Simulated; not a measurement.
# What other settings do to the phonons of (ZnSe)1(BeTe)2 [001] superlattice, started as zinc blende

Aim: a phonon run on (ZnSe)1(BeTe)2 [001] superlattice, started as zinc blende at the usual settings, then tests of other inputs against it.

Main program and level: unnamed code; DFT PBEsol, scalar-relativistic, plane waves, PAW.

The structure was built from a prototype and need not be the compound's stable phase.

In doubt: the program warns that the response may not be converged on this k-mesh, which bears on the force constants and all frequencies.

**1. Set-up**

Symmetry: Imm2, No. 44, orthorhombic system. Conventional cell: a = 3.953 Å, b = 3.971 Å, c = 16.887 Å, α = 90.00°, β = 90.00°, γ = 90.00°. Nearest to Be lie 2 Se at 2.30 Å and 2 Te at 2.43 Å. Nearest to Be lie 4 Te at 2.42 to 2.43 Å. Nearest to Se lie 2 Be at 2.30 Å and 2 Zn at 2.45 Å. Nearest to Te lie 4 Be at 2.43 Å. Nearest to Te lie 2 Be at 2.42 Å and 2 Zn at 2.58 Å. Nearest to Zn lie 2 Se at 2.45 Å and 2 Te at 2.58 Å. Farther neighbours and most contacts between anions are not listed.

**2. Modes at Γ**

The cell comes from relaxations at this level that are not shown. The zone centre is the only wavevector solved here; it holds the modes that light can see, as far as symmetry allows. The response to a homogeneous field gives the Born charges and the dielectric tensor, and its change with displacement the Raman tensors.

File input.yaml:

```yaml
crystal:
  lattice:
    - [2.807691952, 2.807691952, 0.0]
    - [-2.7953124722, 2.7953124722, 0.0]
    - [2.8015022121, 0.0061897399, 8.4436693613]
  atoms:
    - { symbol: Be, position: [0.3374288838, 0.6625711162, 0.3251422324] }
    - { symbol: Be, position: [0.671077023, 0.328922977, 0.6578459541] }
    - { symbol: Se, position: [0.4065367245, 0.0934632755, 0.1869265511] }
    - { symbol: Te, position: [0.7543838007, 0.7456161993, 0.4912323986] }
    - { symbol: Te, position: [0.0894195403, 0.4105804597, 0.8211609193] }
    - { symbol: Zn, position: [-0.0088459722, 0.0088459722, 0.0176919444] }
kpoints:
  mp_grid: { grid: [8, 8, 8] }
hamiltonian:
  xc: pbesol
scf:
  occupations: { method: fixed }
output:
  eigenvalues: true
phonons:
  method: dfpt
  dielectric: true
  rigid_motions: translations
  raman: true
```

Started as:

```sh
dft run input.yaml --threads 4 --pin off --max-ram 14336MiB --backend cpu --events-out ev --progress --plain --runs-dir out
```

Numbers of over 12 decimals in the logs are rounded to 6 here.

The program printed:

```text
Warning: crystal.symmetry: narrowed to the stabiliser of the run's FFT grids — unitary ops 4 → 1. A phonons.method: dfpt run fills in the rows of the dynamical matrix that it does not solve by its symmetry operations, which is exact only for operations that map its FFT grids onto themselves: filled in by any other, the frequencies could depend on the order in which like atoms are typed, or, by more than the grids' own error, on where the crystal sits among the grids' points. Excluded: 3 operations. The run can therefore solve more perturbations, solve them on more k-points, or both, and cost more. [rest of the remark cut]
Engine: dft, aarch64-unknown-linux-gnu
Pseudopotentials: kind: paw
Pseudopotential: Be, paw, valence charge 2, recommended cutoff 420 eV (normal), Be.paw
Pseudopotential: Se, paw, valence charge 16, recommended cutoff 420 eV (normal), Se.paw
Pseudopotential: Te, paw, valence charge 16, recommended cutoff 420 eV (normal), Te.paw
Pseudopotential: Zn, paw, valence charge 12, recommended cutoff 420 eV (normal), Zn.paw
Functional definition: PBEsol
  exchange = pbesol_x
  correlation = pbesol_c
Crystal: 6 atoms, lattice volume = 132.538 Å³
Basis set: ecut = 420 eV, 2613 PW (Γ), exchange–correlation on 54×54×120 points (8 copies of the dense FFT grid, shifted against one another)
Bands: 39, of which v1, the nominal top of the filled ones, is band 32 counted from 1 (31 counted from 0)
Symmetry: 4 space group operations
k-points: 260 of 512 (irreducible under 1 space group operation, time reversal used)
Non-local potential: Be, projectors of the file, l = 0: 2, l = 1: 2, l = 2: 1
Non-local potential: Se, projectors of the file, l = 0: 2, l = 1: 2, l = 2: 3, l = 3: 1
Non-local potential: Te, projectors of the file, l = 0: 2, l = 1: 2, l = 2: 2, l = 3: 2
Non-local potential: Zn, projectors of the file, l = 0: 2, l = 1: 2, l = 2: 3, l = 3: 1
PAW form: soft (Blöchl's): semilocal exchange-correlation on the pseudo side does not see the compensation charge
PAW frozen core: Be, regenerated for the run's functional, and the local potential with it (the file was generated under x = pbe(κ = 0.804, μ = 0.219515), c = pbe(β = 0.066725))
PAW frozen core: Se, regenerated for the run's functional, and the local potential with it (the file was generated under x = pbe(κ = 0.804, μ = 0.219515), c = pbe(β = 0.066725))
PAW frozen core: Te, regenerated for the run's functional, and the local potential with it (the file was generated under x = pbe(κ = 0.804, μ = 0.219515), c = pbe(β = 0.066725))
PAW frozen core: Zn, regenerated for the run's functional, and the local potential with it (the file was generated under x = pbe(κ = 0.804, μ = 0.219515), c = pbe(β = 0.066725))
PAW one-centre angular grid: Be, 110 points (default); XC on 64 Gauss nodes
PAW one-centre angular grid: Se, 590 points (default); XC on 64 Gauss nodes
PAW one-centre angular grid: Te, 590 points (default); XC on 64 Gauss nodes
PAW one-centre angular grid: Zn, 590 points (default); XC on 64 Gauss nodes
Initial density: superposition of atomic densities (neutral atoms: chi_scale 0, normalization atom), corrected by the library's trained network
Initial wavefunctions: pseudopotential atomic-orbital guess
Functional: x = pbesol(κ = 0.804, μ = 0.123457), c = pbesol(β = 0.046)
SCF iter   1: F=—  HF=-22691.571097 eV  |F-HF|=—  |Δ(HF+E_count)|=         —  Δρ=2.80e-3  dr2=1.29e-2  ethr=1.77e-3  ⟨swp⟩=5.3  Hψ=37357  notcnv=0  defer=1183
preconditioner: auto → Resta (q_TF=auto, 2.417 Å⁻¹)  ε∞=4.6  [insulator: Δε(μ)=1.773 eV  Ē_g=9.911 eV  n_scr=34 (ndim 8)  ℏωp=18.8 eV  f_vac=0.027  ε∞_Penn≈4.6]
SCF iter   2: F=—  HF=-22691.567379 eV  |F-HF|=—  |Δ(HF+E_count)|=   3.72e-3  Δρ=1.10e-3  dr2=2.23e-3  ethr=2.02e-5  ⟨swp⟩=2.4  Hψ=16528  notcnv=0  defer=1300
SCF iter   3: F=—  HF=-22691.567026 eV  |F-HF|=—  |Δ(HF+E_count)|=   3.52e-4  Δρ=7.50e-4  dr2=7.14e-4  ethr=3.49e-6  ⟨swp⟩=2.6  Hψ=16109  notcnv=0  defer=1300
SCF iter   4: F=—  HF=-22691.566879 eV  |F-HF|=—  |Δ(HF+E_count)|=   1.47e-4  Δρ=2.58e-4  dr2=1.25e-4  ethr=1.12e-6  ⟨swp⟩=2.0  Hψ=13643  notcnv=0  defer=1299
SCF iter   5: F=—  HF=-22691.566897 eV  |F-HF|=—  |Δ(HF+E_count)|=   1.80e-5  Δρ=9.33e-5  dr2=2.09e-5  ethr=1.96e-7  ⟨swp⟩=2.0  Hψ=13174  notcnv=0  defer=1082
SCF iter   6: F=—  HF=-22691.566909 eV  |F-HF|=—  |Δ(HF+E_count)|=   1.13e-5  Δρ=3.92e-5  dr2=1.97e-6  ethr=3.27e-8  ⟨swp⟩=2.0  Hψ=13790  notcnv=0  defer=839
SCF iter   7: F=—  HF=-22691.566907 eV  |F-HF|=—  |Δ(HF+E_count)|=   1.78e-6  Δρ=1.19e-5  dr2=2.29e-7  ethr=3.07e-9  ⟨swp⟩=2.0  Hψ=17941  notcnv=0  defer=697
SCF iter   8: F=—  HF=-22691.566907 eV  |F-HF|=—  |Δ(HF+E_count)|=   7.59e-8  Δρ=4.18e-6  dr2=2.64e-8  ethr=3.57e-10  ⟨swp⟩=2.0  Hψ=17932  notcnv=0  defer=697
SCF iter   9: F=—  HF=-22691.566907 eV  |F-HF|=—  |Δ(HF+E_count)|=   3.35e-8  Δρ=8.96e-7  dr2=1.73e-9  ethr=4.13e-11  ⟨swp⟩=2.0  Hψ=17879  notcnv=0  defer=697
SCF iter  10: F=—  HF=-22691.566907 eV  |F-HF|=—  |Δ(HF+E_count)|=   1.44e-9  Δρ=3.77e-7  dr2=2.12e-10  ethr=2.71e-12  ⟨swp⟩=2.0  Hψ=13593  notcnv=0  defer=697
SCF iter  11: F=-22691.566907 eV  HF=-22691.566907 eV  |F-HF|=0.00e0  |Δ(HF+E_count)|=  1.16e-10  Δρ=9.79e-8  dr2=2.16e-11  ethr=1.00e-12  ⟨swp⟩=14.7  Hψ=67907  notcnv=0
SCF 1 converged in 11 iterations: F = -22691.566907 eV  dr2 = 2.16e-11
  greatest PAW one-centre occupation: 1.000 electrons in one spin orbital (limit 2), on the Se atom at site 2 (counted from 0), in its partial waves of l = 2
NSCF: frozen V_eff on 4 k-points
DFPT response loops at Γ: preconditioner auto → Resta (q_TF=auto, 2.417 Å⁻¹)  ε∞=5.8 (no band partly filled); β = 1.00, the filter's whole step (`scf.mixing.beta` (0.50) is not read by the response loops at its default; to damp them type it under 1.00, their step now; it binds the ground state too); Broyden in place of MSR1
── the response to a field inside a basis, on 10×10×8 k-points: an SCF that follows is theirs, and a resumed run solves both again ──
Bands: 33, of which v1, the nominal top of the filled ones, is band 32 counted from 1 (31 counted from 0)
k-points: 400
Initial density: handed on by an earlier stage of this run
Initial wavefunctions: pseudopotential atomic-orbital guess (no wavefunctions were taken with the density)
Eigensolver: Dense (400 Hₖ)
SCF iter   1: F=—  HF=-22691.516430 eV  |F-HF|=—  |Δ(HF+E_count)|=         —  Δρ=1.99e-4  dr2=2.10e-5  ethr=1.00e-1
preconditioner: auto → Resta (q_TF=auto, 2.417 Å⁻¹)  ε∞=6.0  [insulator: Δε(μ)=2.064 eV  Ē_g=8.412 eV  n_scr=34 (ndim 8)  ℏωp=18.8 eV  f_vac=0.023  ε∞_Penn≈6.0]
SCF iter   2: F=—  HF=-22691.516443 eV  |F-HF|=—  |Δ(HF+E_count)|=   1.34e-5  Δρ=1.18e-4  dr2=8.47e-6  ethr=3.29e-8
SCF iter   3: F=—  HF=-22691.516448 eV  |F-HF|=—  |Δ(HF+E_count)|=   5.26e-6  Δρ=2.41e-5  dr2=5.39e-7  ethr=1.32e-8
SCF iter   4: F=—  HF=-22691.516448 eV  |F-HF|=—  |Δ(HF+E_count)|=   1.21e-7  Δρ=8.90e-6  dr2=1.28e-7  ethr=8.43e-10
SCF iter   5: F=—  HF=-22691.516448 eV  |F-HF|=—  |Δ(HF+E_count)|=   7.05e-8  Δρ=6.41e-6  dr2=5.36e-8  ethr=2.00e-10
SCF iter   6: F=—  HF=-22691.516448 eV  |F-HF|=—  |Δ(HF+E_count)|=   1.38e-9  Δρ=1.36e-6  dr2=3.65e-9  ethr=8.37e-11
SCF iter   7: F=—  HF=-22691.516448 eV  |F-HF|=—  |Δ(HF+E_count)|=   3.34e-9  Δρ=5.27e-7  dr2=3.39e-10  ethr=5.71e-12
SCF iter   8: F=-22691.516448 eV  HF=-22691.516448 eV  |F-HF|=3.27e-11  |Δ(HF+E_count)|=  3.82e-10  Δρ=1.56e-7  dr2=3.05e-11  ethr=1.00e-12
SCF 1 converged in 8 iterations: F = -22691.516448 eV  dr2 = 3.05e-11
DFPT response loops at Γ: preconditioner auto → Resta (q_TF=auto, 2.417 Å⁻¹)  ε∞=5.4 (no band partly filled); β = 1.00, the filter's whole step (`scf.mixing.beta` (0.50) is not read by the response loops at its default; to damp them type it under 1.00, their step now; it binds the ground state too); Broyden in place of MSR1
DFPT response loops at Γ: mixed as the last ones told, above
WARN: field response: ε∞ stands inside a basis, on 10×10×8 points; the force constants stand on the 8×8×8 k-mesh, whose period is 11.15 times the interband length at k = (0.0000, 0.0000, 0.0000), direct gap 1.866 eV, under 14: take them and everything formed from them as unconverged, and compare with a denser kpoints.mp_grid
SCF converged after 11 iterations
Free energy (F): -22691.566907 eV
Harris-Foulkes:  -22691.566907 eV  (|F-HF|=0.00e0)
Internal energy: -22691.566907 eV  (E = F + TS)
E sigma→0 (E₀):  -22691.566907 eV
Fermi energy:    7.608591 eV
--- Per-component energies (eV) ---
  E_band       = -911.564436
  E_kinetic    = 651.340538
  E_local      = -7425.520799  (includes V_loc(G=0)·N_el)
  E_nonlocal   = -583.808808
  E_hartree    = 3894.741402
  E_xc         = -524.441742
  E_vxc        = -400.101491  (∫ρ·V_xc dr)
  E_paw        = -12943.480671  (= ΣΔE_a)
  E_vpaw       = -942.955253  (= ΣTr[D̂ρ^β])
  E_aug_tail   = -0.001343  (compensation charges beyond the density's cutoff)
  E_ewald      = -5762.969982
  E_core_change = 2.574498  (= ΣΔE_core)
  E_smearing   = -0.000000  (= −TS)
  E_closure    = -0.000000  (closes the sum)
  Σ components = -22691.566907   (vs F -22691.566907, Δ=0.00e0)
--- Band table (eV; the first three rows and the last of 260) ---
  k-point 0: bands = [... 28 lower, 5.6105, 7.1972, 7.3613, 7.6086, 9.4750, 9.7163, 10.3088, 10.8582, ... 3 higher]
  k-point 1: bands = [... 28 lower, 5.6617, 7.0178, 7.2862, 7.5459, 9.4682, 9.8162, 10.3661, 10.7854, ... 3 higher]
  k-point 2: bands = [... 28 lower, 5.7912, 6.5878, 7.0871, 7.3883, 9.4257, 10.0284, 10.3807, 10.8950, ... 3 higher]
  k-point 259: bands = [... 28 lower, 4.2077, 4.3869, 4.8080, 4.8863, 9.4682, 9.9463, 11.1200, 11.2753, ... 3 higher]
--- Phonons (Γ-DFPT): 18 representative perturbations + reference, on 260 of 512 k-points (Σ response iterations 70) ---
  ASR residual: 8.302e-5 → 0.000e0 eV/Å²; symmetrization residual: 2.234e-6 eV/Å²
  The last average, over the group as it would stand without the narrowing to the FFT grids, took up to 4.490e-6 eV/Å² of the zone centre's force constants
  ASR residual per site (eV/Å²): 7.64e-5 8.12e-5 3.25e-5 5.50e-5 8.30e-5 2.30e-5
  Γ frequencies (cm⁻¹): 0.00 0.00 0.00 68.19 71.35 86.67 99.41 133.49 154.27 189.53 208.36 219.09 383.07 439.37 443.38 463.87 479.59 523.38
  ε∞ (high-frequency dielectric tensor):
        7.511021    -0.049311    -0.000000
       -0.049311     7.511021     0.000000
       -0.000000     0.000000     7.619433
  ε⁰ (static dielectric tensor: ions relaxed, cell fixed):
        9.473952    -0.259891    -0.000000
       -0.259891     9.473952     0.000000
       -0.000000     0.000000     9.310198
  ε⁰ − ε∞ (ionic part):
        1.962931    -0.210581    -0.000000
       -0.210581     1.962931     0.000000
       -0.000000     0.000000     1.690765
  softest optical mode at Γ: 68.19 cm⁻¹; the repairs (sum rule, projections) moved no ω² at Γ by more than (2.49 cm⁻¹)²
  Born effective charges Z* (e; rows j = field, columns β = displacement):
    site 0:
         1.66578   -0.17654    0.00000
        -0.17654    1.66578    0.00000
         0.00000    0.00000    1.43194
    site 1:
         1.31189    0.07025    0.00000
         0.07025    1.31189    0.00000
        -0.00000   -0.00000    1.26520
    site 2:
        -2.03918    0.13150   -0.00000
         0.13150   -2.03918   -0.00000
        -0.00000    0.00000   -1.79758
    site 3:
        -1.36520   -0.03696   -0.00000
        -0.03696   -1.36520    0.00000
         0.00000    0.00000   -1.40588
    site 4:
        -1.41858   -0.03166    0.00000
        -0.03166   -1.41858    0.00000
        -0.00000   -0.00000   -1.61299
    site 5:
         1.84529    0.04340    0.00000
         0.04340    1.84529   -0.00000
         0.00000   -0.00000    2.11930
  Z* charge neutrality: 1.669e-2 e pre-enforcement
  solved inside a basis spanned on kpoints, on 10×10×8 k-points transformed towards the longest dipole: ε∞ is read to err by 3.5e-2, Z* by 2.1e-2 e (field_mesh: kpoints solves on kpoints); Z* is corrected for what the basis lacks
  Raman tensors (in the event stream and the table raman_tensors.tsv): an entry may err by 1.3e1 Å², one of the second-order susceptibility by 2.4e1 pm/V (basis, points and sum rule); their sum over the sites missed zero by 8.221e-4 Å² ahead of its enforcement
  optical modes at Γ without the LO–TO term, one row a degenerate level:
      ω (cm⁻¹)  modes    IR ((D/Å)²/amu)  static Raman (Å⁴/amu)  depolarisation
         68.19      1             0.0614                 9.5374           0.750
         71.35      1             0.0627                11.4270           0.750
         86.67      1             0.0068                 0.3760           0.750
         99.41      1             0.0317                 6.4813           0.750
        133.49      1             0.0769                 0.4358           0.455
        154.27      1             0.0256                72.5953           0.015
        189.53      1             1.0858                 1.8077           0.750
        208.36      1             1.7553                 4.5878           0.750
        219.09      1             2.7254                 8.6863           0.343
        383.07      1             8.0596                17.4486           0.750
        439.37      1             0.7390                69.5642           0.750
        443.38      1             6.5859               290.5350           0.750
        463.87      1            11.0618               204.6326           0.750
        479.59      1             9.8211               239.0226           0.418
        523.38      1             0.0546               204.3881           0.099
  optical modes at Γ + LO–TO along q̂ = [1.0000, 0.0000, 0.0000]:
      ω (cm⁻¹)  modes    IR ((D/Å)²/amu)  static Raman (Å⁴/amu)  depolarisation
         68.53      1             0.0515                 9.6857           0.750
         71.77      1             0.0500                10.9811           0.750
         86.70      1             0.0060                 0.3706           0.750
         99.55      1             0.0255                 6.7361           0.750
        133.49      1             0.0769                 0.4358           0.455
        154.27      1             0.0256                72.5953           0.015
        191.60      1             0.9558                 1.3566           0.750
        212.51      1             1.4877                 6.1888           0.750
        219.09      1             2.7254                 8.6863           0.343
        391.35      1             6.2822                 5.7849           0.750
        439.63      1             0.7295                71.2935           0.750
        448.44      1             7.8096               268.5370           0.750
        479.59      1             9.8211               239.0226           0.418
        482.58      1            12.0523               350.7951           0.750
        523.38      1             0.0546               204.3881           0.099
  optical modes at Γ + LO–TO along q̂ = [0.0000, 1.0000, 0.0000]:
      ω (cm⁻¹)  modes    IR ((D/Å)²/amu)  static Raman (Å⁴/amu)  depolarisation
         68.53      1             0.0515                 9.6857           0.750
         71.77      1             0.0500                10.9811           0.750
         86.70      1             0.0060                 0.3706           0.750
         99.55      1             0.0255                 6.7361           0.750
        133.49      1             0.0769                 0.4358           0.455
        154.27      1             0.0256                72.5953           0.015
        191.60      1             0.9558                 1.3566           0.750
        212.51      1             1.4877                 6.1888           0.750
        219.09      1             2.7254                 8.6863           0.343
        391.35      1             6.2822                 5.7849           0.750
        439.63      1             0.7295                71.2935           0.750
        448.44      1             7.8096               268.5370           0.750
        479.59      1             9.8211               239.0226           0.418
        482.58      1            12.0523               350.7951           0.750
        523.38      1             0.0546               204.3881           0.099
  optical modes at Γ + LO–TO along q̂ = [0.0000, 0.0000, 1.0000]:
      ω (cm⁻¹)  modes    IR ((D/Å)²/amu)  static Raman (Å⁴/amu)  depolarisation
         68.19      1             0.0614                 9.5374           0.750
         71.35      1             0.0627                11.4270           0.750
         86.67      1             0.0068                 0.3760           0.750
         99.41      1             0.0317                 6.4813           0.750
        133.96      1             0.0455                 0.3544           0.705
        154.40      1             0.0149                71.3988           0.016
        189.53      1             1.0858                 1.8077           0.750
        208.36      1             1.7553                 4.5878           0.750
        230.61      1             2.1977                10.7400           0.505
        383.07      1             8.0596                17.4486           0.750
        439.37      1             0.7390                69.5642           0.750
        443.38      1             6.5859               290.5350           0.750
        463.87      1            11.0618               204.6326           0.750
        501.27      1            10.2313               363.1323           0.382
        523.59      1             0.2142               196.3505           0.142
```

Run time: 58 min. Hardware: 4 threads of Arm Neoverse V2, shared host; peak memory 7.3 GiB; 3.6 h of CPU time.

This step gave:

| Quantity | Value |
| --- | --- |
| gap on the k-mesh | 1.758 eV |
| volume per atom | 22.09 Å³ |
| sum-rule residual before enforcement | 8.30e-5 eV/Å² |
| miss of the charge sum rule | 0.01669 e |
| estimated error of the dielectric tensor | 0.03532 |
| estimated error of the Born charges | 0.02100 e |
| point group | mm2 |
| highest optical mode at the zone centre (no LO-TO term) | 523.4 cm⁻¹ |
| lowest optical zone-centre mode | 68.19 cm⁻¹ |
| mean high-frequency dielectric constant | 7.547 |
| largest Born charge (third of the trace) | -1.959 e |
| mean static dielectric constant | 9.419 |
| top of the zone-centre spectrum with the field | 523.6 cm⁻¹ |

(Part 1 of 2 ends here.)

[Logs are printed without paths, hosts, clocks, repeated set-up lines and the standing remarks that a program may print on its own settings, such as how far it seeks lower states.]

[Hosts, paths, dates, database ids (printed as entryN), source tags and the programs' standing remarks are cut or masked in the printed files.]
